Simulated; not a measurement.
Entries from a set of simulations; values are calculated unless marked as measured.

```xyz
4
Lattice="3.159 0.000 0.000 -1.579 2.736 0.000 0.000 0.000 5.778" Properties=species:S:1:pos:R:3 pbc="T T T" subject="PtC (model cell, started as wurtzite): from the cell to its phonons" method="DFT LDA, scalar-relativistic, plane waves, PAW" program="unnamed code" settings="cutoff 420 eV, 15×15×8 k-mesh, 3×3×2 q-mesh, Methfessel-Paxton occupations, smearing width 0.15 eV" cost="1 run, 11 min in all on 4 threads of Intel Xeon Platinum 8488C (Sapphire Rapids), shared host (the runs of this entry)" notes="The structure was built from a prototype and need not be the compound’s stable phase. The program’s warnings: eigensolver not converged, phonon interpolation lacks quadrupole term and vibrations at or below zero. With no gap, or one that is small against the smearing, the frequencies hang on the k mesh and the smearing, most of all near Kohn anomalies. Spin-orbit coupling is left out, which can matter for the heavy elements here. A phonon run warned that its eigensolver left some bands unconverged in a pass. The starting cell was built on a prototype and not taken from a measurement, so the phase need not exist. These are harmonic frequencies at zero temperature: anharmonic shifts, linewidths and thermal expansion are left out." space_group_within_0p01_a="P6_3mc" volume_per_atom="12.5 Å³" electronic_character="no gap on this mesh" highest_optical_mode_at_the_zone_centre_no_lo_to_term="573 cm⁻¹" lowest_optical_zone_centre_mode="58.5 cm⁻¹" lowest_mode_on_the_q_mesh_acoustic_modes_at_gamma_apart="-94.4 cm⁻¹" highest_frequency_on_the_path_or_at_a_solved_wavevector="645 cm⁻¹" imaginary_modes_on_the_3x3x2_q_mesh="yes"
Pt    0.000    1.824    0.043
Pt    1.579    0.912    2.932
C     0.000    1.824    2.124
C     1.579    0.912    5.013
```

[Logs are printed without paths, hosts, clocks, repeated set-up lines and the standing remarks that a program may print on its own settings, such as how far it seeks lower states.]

[Hosts, paths, dates, database ids (printed as entryN), source tags and the programs' standing remarks are cut or masked in the printed files.]
